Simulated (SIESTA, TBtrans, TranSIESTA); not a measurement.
# Transport through 7 atomic layers of AlP(001), P-terminated, between Pt(100) leads (relaxed at zero bias, lead layers held), part 2 of 4

Aim: how much does the transmission of 7 atomic layers of AlP(001), P-terminated, between Pt(100) leads (relaxed at zero bias, lead layers held) hang on the level of theory, and what does each level cost? The current runs along the third cell vector; the first and last atoms are layers of the leads.

SIESTA 5.4.2, TranSIESTA 5.4.2 and TBtrans 5.4.2; PBE, numerical atomic orbitals (DZP), PseudoDojo norm-conserving files converted to PSML; other levels are named step by step (the session's first sound run).

So far. Step 2 (Relaxation with the leads held): The path lists 5 of the run's 6 geometries; the energy of the last one is missing from the table. From the first geometry to the last the energy changes by -0.417 eV. Step 3 (One principal layer of the lead): SIESTA lists orbital radii in bohr. The longest on the lead's atoms, 6.39 bohr, is 3.38 Å, so two such orbitals overlap up to 6.77 Å; the nearest atoms of layers two apart are 10.12 Å apart.

## (4) The junction at zero bias

This step: PBE, numerical atomic orbitals (DZP), PseudoDojo norm-conserving files converted to PSML; open system by non-equilibrium Green functions (TranSIESTA 5.4.2).

System of this step: 7 atomic layers of AlP(001), P-terminated, between Pt(100) leads as built, then relaxed. The cell holds 33 atoms: 26 Pt, 4 P and 3 Al. Its edges and angles: a = 3.970 Å, b = 3.970 Å, c = 35.016 Å, α = 90.0°, β = 90.0°, γ = 90.0°. Regions: left electrode layer, 8 atoms (8 Pt); scattering region, 17 atoms (10 Pt, 4 P and 3 Al); right electrode layer, 8 atoms (8 Pt). The structure's axis is c.

Now the junction itself. A periodic cycle gives a start, then the density is found from Green functions with open boundaries, summed on a complex contour that starts below the deepest valence shell.

Input file DEV.fdf:

```
SystemLabel DEV
NumberOfAtoms 33
NumberOfSpecies 3
%block ChemicalSpeciesLabel
  1 78 Pt
  2 15 P
  3 13 Al
%endblock ChemicalSpeciesLabel
LatticeConstant 1.0 Ang
%block LatticeVectors
  3.970000 0.000000 0.000000
  0.000000 3.970000 0.000000
  0.000000 0.000000 35.016399
%endblock LatticeVectors
AtomicCoordinatesFormat Ang
%block AtomicCoordinatesAndAtomicSpecies
  0.000000 0.000000 0.992500 1
  1.985000 1.985000 0.992500 1
  1.985000 0.000000 2.977500 1
  0.000000 1.985000 2.977500 1
  0.000000 0.000000 4.962500 1
  1.985000 1.985000 4.962500 1
  1.985000 0.000000 6.947500 1
  0.000000 1.985000 6.947500 1
  -0.000000 -0.000000 8.976931 1
  1.985000 1.985000 8.897563 1
  1.985000 0.000000 10.979629 1
  -0.000000 1.985000 11.042758 1
  0.000000 0.000000 12.371190 2
  1.985000 0.000000 13.773152 3
  1.985000 1.985000 15.132441 2
  0.000000 1.985000 16.515740 3
  0.000000 0.000000 17.899025 2
  1.985000 0.000000 19.258796 3
  1.985000 1.985000 20.661351 2
  1.985000 -0.000000 22.056997 1
  -0.000000 1.985000 21.988830 1
  -0.000000 -0.000000 24.139777 1
  1.985000 1.985000 24.059997 1
  1.985000 -0.000000 26.081417 1
  -0.000000 1.985000 26.103558 1
  0.000000 0.000000 28.068899 1
  1.985000 1.985000 28.068899 1
  1.985000 0.000000 30.053899 1
  0.000000 1.985000 30.053899 1
  0.000000 0.000000 32.038899 1
  1.985000 1.985000 32.038899 1
  1.985000 0.000000 34.023899 1
  0.000000 1.985000 34.023899 1
%endblock AtomicCoordinatesAndAtomicSpecies
XC.Functional GGA
XC.Authors PBE
PAO.BasisSize DZP
PAO.EnergyShift 0.01 Ry
PAO.SplitNorm 0.15
Mesh.Cutoff 300 Ry
ElectronicTemperature 300 K
Spin non-polarized
MaxSCFIterations 200
SCF.MustConverge true
SCF.DM.Tolerance 0.002
SCF.H.Tolerance 0.03 eV
TS.SCF.DM.Tolerance 0.0001
TS.SCF.H.Tolerance 2.205e-04 Ry
SCF.Mixer.Method Pulay
SCF.Mixer.Weight 0.05
SCF.Mixer.History 10
WriteMullikenPop 1
%block kgrid.MonkhorstPack
  8 0 0 0.0
  0 8 0 0.0
  0 0 2 0.0
%endblock kgrid.MonkhorstPack
%block TS.Elecs
  Left
  Right
%endblock TS.Elecs
%block TS.Elec.Left
  HS ELEC.TSHS
  DM-init bulk
  chemical-potential Left
  semi-inf-direction -A3
  electrode-position 1
  bulk true
  Eta 0.0001 eV
  Out-of-core true
  tbt.Out-of-core false
%endblock TS.Elec.Left
%block TS.Elec.Right
  HS ELEC.TSHS
  DM-init bulk
  chemical-potential Right
  semi-inf-direction +A3
  electrode-position end -1
  bulk true
  Eta 0.0001 eV
  Out-of-core true
  tbt.Out-of-core false
%endblock TS.Elec.Right
%block TS.ChemPots
  Left
  Right
%endblock TS.ChemPots
%block TS.ChemPot.Left
  mu V/2
  contour.eq
    begin
      C-Left
      T-Left
    end
%endblock TS.ChemPot.Left
%block TS.Contour.C-Left
  part circle
  from -120.0 eV + V/2 to -10 kT + V/2
  points 40
  method g-legendre
%endblock TS.Contour.C-Left
%block TS.Contour.T-Left
  part tail
  from prev to inf
  points 10
  method g-fermi
%endblock TS.Contour.T-Left
%block TS.ChemPot.Right
  mu -V/2
  contour.eq
    begin
      C-Right
      T-Right
    end
%endblock TS.ChemPot.Right
%block TS.Contour.C-Right
  part circle
  from -120.0 eV - V/2 to -10 kT - V/2
  points 40
  method g-legendre
%endblock TS.Contour.C-Right
%block TS.Contour.T-Right
  part tail
  from prev to inf
  points 10
  method g-fermi
%endblock TS.Contour.T-Right
TS.Elecs.Neglect.Principal true
TS.Contours.Eq.Pole 2.5 eV
%block TS.Contours.nEq
  neq
%endblock TS.Contours.nEq
%block TS.Contour.nEq.neq
  part line
  from -|V|/2 - 5 kT to |V|/2 + 5 kT
  delta 0.02 eV
  method mid-rule
%endblock TS.Contour.nEq.neq
Diag.ParallelOverK true
SaveElectrostaticPotential true
DM.UseSaveDM true
SolutionMethod transiesta
TS.Voltage 0 eV
TS.SCF.dQ.Converge false
TS.Contours.nEq.Eta 0.005 eV
```

On the command line:

```
$ OMP_NUM_THREADS=1 mpirun -n 4 siesta DEV.fdf > dzp.scf0.out
```

The program printed:

```text
[set-up: chosen lines alone; mixer, timer, moment and ruler lines and repeats of a warning are left out throughout]
                           *  WELCOME TO SIESTA  *
reinit: Reading from file DEV.fdf
reinit: System Label: DEV
Semicore shell(s) with  8 electrons included in the valence for Pt
# WARNING: This information might be incomplete!
siesta: System type = bulk
initatomlists: Number of atoms, orbitals, and projectors:     33   585   958
redata: Spin configuration                          = none
redata: Mesh Cutoff                                 =   300.0000 Ry
redata: Max. number of SCF Iter                     =      200
Total number of electrons:   497.000000
siesta: k-grid: Number of k-points = 77
Electrode: Left has very few k-points in the semi-infinite direction, at least 20 is recommended.
ts: Voltage                                         =    0.0000 Volts
ts: Electronic temperature                          =  300.000000 K
ts: Solution method                                 =    BTD
ts:           >> Electrodes <<
ts: >> Left
ts:   Semi-infinite direction for electrode         = negative wrt. E3
ts:   Chemical shift                                =    0.000000 eV
ts:   Electronic temperature                        =  300.000000 K
ts:   Bulk H, S in electrode region                 =    T
ts: >> Right
ts:   Semi-infinite direction for electrode         = positive wrt. E3
ts:   Chemical shift                                =    0.000000 eV
ts:   Electronic temperature                        =  300.000000 K
ts:   Bulk H, S in electrode region                 =    T
ts:            >> Residual contour <<
ts:    Number of poles                              =   16
ts:          >> Equilibrium contour <<
 Left principal cell is perfect!
 Right principal cell is perfect!
Attempting to read DM, EDM from TSDE file... Failed...
Attempting to read DM from file... Failed...
transiesta: Initialization run using siesta
InitMesh: MESH = 48 x 48 x 384 = 884736
InitMesh: Mesh cutoff (required, used) =   300.000   332.370 Ry
[...]
iscf     Eharris(eV)        E_KS(eV)     FreeEng(eV)     dDmax    Ef(eV) dHmax(eV)
   scf:    1   -82381.067559   -89673.749763   -89673.835144  1.075307  0.094491728.020301
   scf:    2   205645.700658    -4021.145824    -4021.175407 29.317393 15.181560**********
   scf:    3  -117707.041788   -88701.747156   -88701.794176 29.401271  0.329529820.280025
   scf:    4   -93246.102318   -93248.665636   -93248.755281  0.443350  0.013837 31.187408
   scf:    5   -92979.132720   -93190.843671   -93190.939139  0.143461  0.002440 79.356294
   scf:    6   -93220.198309   -93247.152805   -93247.242258  0.152026 -0.147395 70.208398
   scf:    7   -93001.114572   -93208.528389   -93208.632633  0.187106 -0.518667 79.866481
   scf:    8   -93303.408368   -93268.476123   -93268.580173  0.128380 -0.814793 49.053504
   scf:    9   -91675.821294   -92819.384417   -92819.473047  0.424403 -1.321486239.486416
   scf:   10   -93404.446608   -93276.416452   -93276.520912  0.228971 -2.136550 62.297871
   scf:   11   -91090.104859   -92642.726897   -92642.803366  0.229376 -2.659759283.760469
   scf:   12   -93471.056130   -93271.539041   -93271.654429  0.188132 -2.509669 55.536856
[... 47 further cycles ...]
ts-scf:   36  -112939.880438  -112940.446144  -112940.446144  0.008432 -2.745204  0.047118
ts-q:         D        E1        C1        E2        C2         dQ
ts-q:   207.752   142.615     1.254   142.615     1.381  0.210E-02
ts-scf:   37  -112940.496031  -112940.471096  -112940.471096  0.002621 -2.745204  0.031066
ts-q:   207.752   142.615     1.253   142.615     1.381  0.660E-03
ts-scf:   38  -112940.423665  -112940.447545  -112940.447545  0.000312 -2.745204  0.023212
ts-q:   207.752   142.615     1.253   142.615     1.381  0.123E-02
ts-scf:   39  -112940.448767  -112940.448100  -112940.448100  0.000371 -2.745204  0.011027
ts-q:   207.752   142.615     1.253   142.615     1.381  0.890E-03
ts-scf:   40  -112940.430949  -112940.439559  -112940.439559  0.000318 -2.745204  0.018242
ts-q:   207.752   142.615     1.253   142.615     1.381  0.946E-03
ts-scf:   41  -112940.453859  -112940.446704  -112940.446704  0.000302 -2.745204  0.017983
ts-q:   207.753   142.615     1.253   142.615     1.381  0.182E-02
ts-scf:   42  -112940.503816  -112940.475178  -112940.475178  0.000262 -2.745204  0.013618
ts-q:   207.753   142.615     1.253   142.615     1.381  0.158E-02
ts-scf:   43  -112940.474265  -112940.474746  -112940.474746  0.000183 -2.745204  0.005268
ts-q:   207.753   142.615     1.253   142.615     1.381  0.151E-02
ts-scf:   44  -112940.474881  -112940.474821  -112940.474821  0.000125 -2.745204  0.003410
ts-q:   207.753   142.615     1.253   142.615     1.381  0.154E-02
ts-scf:   45  -112940.477107  -112940.475961  -112940.475961  0.000168 -2.745204  0.003389
ts-q:   207.753   142.615     1.253   142.615     1.381  0.153E-02
ts-scf:   46  -112940.472974  -112940.474469  -112940.474469  0.000094 -2.745204  0.004668
ts-q:   207.753   142.615     1.253   142.615     1.381  0.146E-02
ts-scf:   47  -112940.467557  -112940.471020  -112940.471020  0.000094 -2.745204  0.001851
SCF Convergence by DM+H criterion
max |DM_out - DM_in|         :     0.0000943814
max |H_out - H_in|      (eV) :     0.0018509171
     Q(TS) - Q(dev)          :     0.0014622201
SCF cycle converged after 47 iterations
[...]
siesta: E_KS(eV) =           -93310.2137
[...]
Max    3.550301    constrained
[...]
Max    3.550301    constrained
[...]
transiesta: Charge distribution, target =    497.00000
Total charge                  [Q]  :    497.00146
Device                        [D]  :    207.75259
Left                          [E1] :   142.61487
Left                 / device [C1] :     1.25306
Right                         [E2] :   142.61487
Right                / device [C2] :     1.38093
Other                         [O]  :      1.38513
Excess charge                [dQ]  :  1.46222E-03
[...]
siesta: Final energy (eV):
siesta:  Band Struct. =  -15775.190054
siesta:       Kinetic =   26681.143516
siesta:       Hartree =  187615.992793
siesta:         Edftu =       0.000000
siesta:       Eso     =       0.000000
siesta:    Ext. field =       0.000000
siesta:         Exch. =  -16060.209037
siesta:         Corr. =   -1056.011457
siesta:     Bulk bias =       0.000000
siesta:   Exch.-corr. =  -17116.220494
siesta:  Ion-electron = -405310.072220
siesta:       Ion-ion =  114818.942720
siesta:       Ekinion =       0.000000
siesta: D3 dispersion =       0.000000
siesta:         Total =  -93310.213685
ts:         E-dN  =       0.000000
ts:     Band Stru =   -6238.764872
ts:       Kinetic =   10497.873113
ts:      Ion-elec = -408757.059151
ts:         Total = -112940.471020
siesta:         Fermi =      -2.745204
[...]
WARNING: BASIS_ENTHALPY and BASIS_HARRIS_ENTHALPY files are deprecated. They will be removed in future releases.
[...]
Job completed
Job completed
```

Wall time 23 min (4 MPI ranks of Arm Neoverse V1, shared host); peak memory 1.5 GiB.

Numbers from this step:

| Property | Result |
| --- | --- |
| orbitals | 585 |
| excess charge of the open region | 0.00146 e |

The open region is not held to a fixed charge; it ends 0.0015 electron over neutrality, which is small.

## (5) Transmission at zero bias

This step: PBE, numerical atomic orbitals (DZP), PseudoDojo norm-conserving files converted to PSML; open system by non-equilibrium Green functions (TBtrans 5.4.2).

T(E) comes from the Green function of the saved Hamiltonian with both leads attached, energy by energy.

Input file TBT.fdf:

```
TS.Voltage 0 eV
%block TBT.k
  14 0 0 0.0
  0 14 0 0.0
  0 0 1 0.0
%endblock TBT.k
%block TBT.Contour.line
  from -0.62 eV to 0.62 eV
  delta 0.04 eV
  method mid-rule
%endblock TBT.Contour.line
TBT.T.Bulk true
TBT.DOS.Gf true
TBT.T.Eig 0
TBT.Elecs.Eta 0.0001 eV
%include DEV.fdf
```

On the command line:

```
$ OMP_NUM_THREADS=1 mpirun -n 4 tbtrans TBT.fdf > dzp.tbt0.out
```

The program printed:

```text
[set-up: chosen lines alone; mixer, timer, moment and ruler lines and repeats of a warning are left out throughout]
                           *  WELCOME TO TBtrans  *
reinit: Reading from file TBT.fdf
reinit: System Label: DEV
tbt: Number of transport k-points = 100
tbt: Electronic temperature (reference)             =  300.0000 K
tbt: No applied bias
tbt:           >> Electrodes <<
tbt: >> Left
tbt:   Chemical shift                               =    0.000000 eV
tbt:   Electronic temperature                       =  300.000000 K
tbt:   Electrode self-energy imaginary Eta          =  0.1000E-03 eV
tbt: >> Right
tbt:   Chemical shift                               =    0.000000 eV
tbt:   Electronic temperature                       =  300.000000 K
tbt:   Electrode self-energy imaginary Eta          =  0.1000E-03 eV
ts:              >> TBtrans contour <<
 Left principal cell is perfect!
 Right principal cell is perfect!
Region (17): [A]-device
  [ 9 -- 25 ]
  [ 1 -- 8 ]
  [ 9 -- 14 ]
  [ 26 -- 33 ]
  [ 18 -- 25 ]
Region (3): [TRI] device region
tbt: [memory] sum of electrode and sparse: 13.253 MB
tbt: Estimated file size of DEV.TBT.nc: 6.963 MB
[...]
Currents (ensure entire Fermi function window):
Left -> Right, V [V] / I [A]:  0.00000     V /  0.00000     A
Left -> Right, V [V] / P [W]:  0.00000     V /  0.00000     W
```

Wall time 5.1 min (4 MPI ranks); peak memory 0.23 GiB.

Numbers from this step:

* transmission at the Fermi level: 0.1026
* open channels of the lead: 4.118
* conductance: 0.1092 G₀
* conductance per area: 5.37e13 S/m²

One spin. The transmission by energy, zero at the Fermi level:

```tsv
energy (eV)	transmission
-0.600	0.0316
-0.560	0.0306
-0.520	0.0314
-0.480	0.0305
-0.440	0.0278
-0.400	0.0284
-0.360	0.0318
-0.320	0.0354
-0.280	0.0417
-0.240	0.0541
-0.200	0.0570
-0.160	0.0873
-0.120	0.103
-0.080	0.122
-0.040	0.0994
0.000	0.103
0.040	0.116
0.080	0.133
0.120	0.138
0.160	0.143
0.200	0.145
0.240	0.133
0.280	0.133
0.320	0.128
0.360	0.0964
0.400	0.0657
0.440	0.0501
0.480	0.0449
0.520	0.0486
0.560	0.0583
0.600	0.0454
```

At the mean Fermi level; k in fractions of b1, b2. Transmission by k, the first 40 of 100 rows:

```tsv
k1	k2	weight	t
-0.4286	0	0.0102	0.01898
-0.3571	0	0.0102	0.02895
-0.2857	0	0.0102	0.03799
-0.2143	0	0.0102	0.04985
-0.1429	0	0.0102	0.08747
-0.07143	0	0.0102	0.1118
0	0	0.005102	0.1152
0.5	0	0.005102	0.01368
-0.4286	0.07143	0.0102	0.09483
-0.3571	0.07143	0.0102	0.07104
-0.2857	0.07143	0.0102	0.05873
-0.2143	0.07143	0.0102	0.1678
-0.1429	0.07143	0.0102	0.005573
-0.07143	0.07143	0.0102	0.03405
0	0.07143	0.0102	0.1062
0.07143	0.07143	0.0102	0.03405
0.1429	0.07143	0.0102	0.005573
0.2143	0.07143	0.0102	0.1678
0.2857	0.07143	0.0102	0.05873
0.3571	0.07143	0.0102	0.07104
0.4286	0.07143	0.0102	0.09483
0.5	0.07143	0.0102	0.1055
-0.4286	0.1429	0.0102	0.04969
-0.3571	0.1429	0.0102	0.02817
-0.2857	0.1429	0.0102	0.02661
-0.2143	0.1429	0.0102	0.2293
-0.1429	0.1429	0.0102	0.7397
-0.07143	0.1429	0.0102	0.007277
0	0.1429	0.0102	0.0821
0.07143	0.1429	0.0102	0.007277
0.1429	0.1429	0.0102	0.7397
0.2143	0.1429	0.0102	0.2293
0.2857	0.1429	0.0102	0.02661
0.3571	0.1429	0.0102	0.02817
0.4286	0.1429	0.0102	0.04969
0.5	0.1429	0.0102	0.06252
-0.4286	0.2143	0.0102	0.002688
-0.3571	0.2143	0.0102	0.01019
-0.2857	0.2143	0.0102	0.05045
-0.2143	0.2143	0.0102	0.1331
```

Mulliken DOS an atom, one spin over height of the atomic layer and energy from the Fermi level.

Values in states/eV, 22 rows by 12 columns, each cell a mean:
```
0.22 0.19 0.14 0.07 0.04 0.03 0.04 0.08 0.15 0.20 0.22 0.17
0.23 0.20 0.15 0.08 0.04 0.03 0.04 0.08 0.16 0.21 0.23 0.17
0.23 0.20 0.15 0.07 0.04 0.03 0.04 0.08 0.14 0.20 0.21 0.16
0.30 0.23 0.16 0.09 0.04 0.04 0.04 0.10 0.17 0.24 0.26 0.42
0.48 0.27 0.20 0.13 0.05 0.04 0.05 0.14 0.21 0.29 0.33 0.41
0.46 0.33 0.23 0.15 0.05 0.05 0.05 0.15 0.23 0.33 0.43 0.47
0.50 0.35 0.23 0.15 0.05 0.05 0.05 0.14 0.22 0.34 0.50 0.53
2.70 1.13 0.37 0.32 0.11 0.07 0.06 0.15 0.22 0.36 0.60 0.74
0.68 0.39 0.21 0.15 0.05 0.04 0.05 0.15 0.20 0.38 0.62 0.91
0.72 0.43 0.20 0.15 0.05 0.04 0.05 0.15 0.19 0.42 0.68 0.96
0.73 0.46 0.18 0.14 0.05 0.04 0.05 0.14 0.17 0.46 0.68 0.94
0.80 0.41 0.16 0.13 0.05 0.04 0.05 0.13 0.16 0.41 0.76 1.07
0.93 0.55 0.17 0.14 0.05 0.04 0.05 0.15 0.18 0.56 0.88 1.28
0.98 0.59 0.17 0.15 0.05 0.04 0.05 0.14 0.16 0.56 0.95 1.34
0.94 0.50 0.15 0.13 0.05 0.03 0.05 0.13 0.15 0.48 0.87 1.26
0.90 0.47 0.14 0.12 0.04 0.03 0.04 0.12 0.14 0.49 0.85 1.11
0.91 0.48 0.13 0.11 0.04 0.03 0.04 0.11 0.13 0.49 0.84 1.01
0.89 0.48 0.13 0.11 0.03 0.02 0.03 0.11 0.13 0.49 0.81 0.89
0.86 0.45 0.12 0.09 0.03 0.02 0.03 0.09 0.12 0.43 0.78 0.79
0.85 0.44 0.12 0.09 0.03 0.02 0.03 0.10 0.13 0.45 0.79 0.78
0.85 0.42 0.12 0.09 0.03 0.02 0.03 0.09 0.12 0.39 0.81 0.82
0.91 0.46 0.12 0.09 0.03 0.02 0.03 0.08 0.12 0.47 0.88 0.83
```
Columns: height of the atomic layer (Å) from 8.94 to 26.1 (not evenly spaced); rows upwards: energy from the Fermi level (eV) from -0.6 to 0.6.

One spin. The open channels of the lead by energy, zero at the Fermi level:

```tsv
energy (eV)	open channels of the lead
-0.600	4.26
-0.560	4.46
-0.520	4.26
-0.480	4.26
-0.440	4.26
-0.400	4.26
-0.360	4.38
-0.320	4.53
-0.280	4.67
-0.240	4.79
-0.200	5.02
-0.160	4.99
-0.120	4.89
-0.080	4.75
-0.040	4.44
0.000	4.12
0.040	3.74
0.080	3.53
0.120	3.07
0.160	2.80
0.200	2.47
0.240	2.45
0.280	2.37
0.320	2.37
0.360	1.88
0.400	1.86
0.440	1.87
0.480	1.58
0.520	1.58
0.560	1.58
0.600	1.62
```

One spin; device region. The density of states, device by energy, zero at the Fermi level; read off at these points:

```tsv
energy (eV)	density of states, device (states/eV)
-0.600	7.81
-0.560	7.03
-0.520	7.11
-0.480	7.21
-0.440	6.90
-0.400	7.38
-0.360	7.81
-0.320	7.99
-0.280	8.19
-0.240	8.33
-0.200	8.61
-0.160	9.72
-0.120	9.42
-0.080	9.24
-0.040	7.85
0.000	7.23
0.040	7.36
0.080	7.31
0.120	7.09
0.160	6.55
0.200	14.9
0.240	5.56
0.280	4.93
0.320	4.93
0.360	4.36
0.400	4.34
0.440	2.91
0.480	2.49
0.520	2.52
0.560	2.79
0.600	2.42
```

The conductance is 0.109 G0. By hand: With G0 = 2e²/h = 77.48 µS, G = 0.109 × 77.48 µS = 8.46 µS, a resistance of 118 kΩ a cell. Per area that is a resistance of 0.0186 Ω µm².

## (6) The junction at zero bias, case periodic cell

This step: PBE, numerical atomic orbitals (DZP), PseudoDojo norm-conserving files converted to PSML; periodic run of the junction (SIESTA 5.4.2).

Changed here: periodic cell. A periodic run needs no contour and no self-energies in its cycle; at zero bias it agrees with the open one where the leads screen well.

DEV.fdf, as its differences from that of step 4:

```diff
@@ -60,6 +60,4 @@
 SCF.MustConverge true
-SCF.DM.Tolerance 0.002
-SCF.H.Tolerance 0.03 eV
-TS.SCF.DM.Tolerance 0.0001
-TS.SCF.H.Tolerance 2.205e-04 Ry
+SCF.DM.Tolerance 0.0001
+SCF.H.Tolerance 0.001 eV
 SCF.Mixer.Method Pulay
@@ -157,5 +155,3 @@
 DM.UseSaveDM true
-SolutionMethod transiesta
-TS.Voltage 0 eV
-TS.SCF.dQ.Converge false
-TS.Contours.nEq.Eta 0.005 eV
+SolutionMethod diagon
+TS.HS.Save true
```

On the command line:

```
$ OMP_NUM_THREADS=1 mpirun -n 4 siesta DEV.fdf > periodic.scf0.out
```

The program printed:

```text
[...]
initatomlists: Number of atoms, orbitals, and projectors:     33   585   958
siesta: k-grid: Number of k-points = 77
Attempting to read DM from file... Failed...
InitMesh: MESH = 48 x 48 x 384 = 884736
[...]
iscf     Eharris(eV)        E_KS(eV)     FreeEng(eV)     dDmax    Ef(eV) dHmax(eV)
[...]
scf:   31   -93310.429463   -93310.429477   -93310.546147  0.000132 -2.551491  0.007392
   scf:   32   -93310.429452   -93310.429465   -93310.546152  0.000218 -2.551912  0.004853
   scf:   33   -93310.429446   -93310.429456   -93310.546154  0.000159 -2.552161  0.002580
   scf:   34   -93310.429466   -93310.429461   -93310.546155  0.000028 -2.552135  0.000731
[...]
SCF Convergence by DM+H criterion
max |DM_out - DM_in|         :     0.0000281772
max |H_out - H_in|      (eV) :     0.0007314199
SCF cycle converged after 34 iterations
siesta:         Total =  -93310.429461
siesta:         Fermi =      -2.552135
Job completed
```

Wall time 9.6 min (4 MPI ranks); peak memory 1.5 GiB.

Counted from each run's Fermi level, the end layer's on-site energies lie 0.012 eV from those of the bulk electrode, a small step on average.

(Part 2 of 4 ends here.)

[Logs are printed without paths, hosts, clocks, repeated set-up lines and the standing remarks that a program may print on its own settings, such as how far it seeks lower states.]

[Hosts, paths, dates, database ids (printed as entryN), source tags and the programs' standing remarks are cut or masked in the printed files.]

[The hand estimate by Mott's formula is printed only where it lies within 25 % of the full integral.]
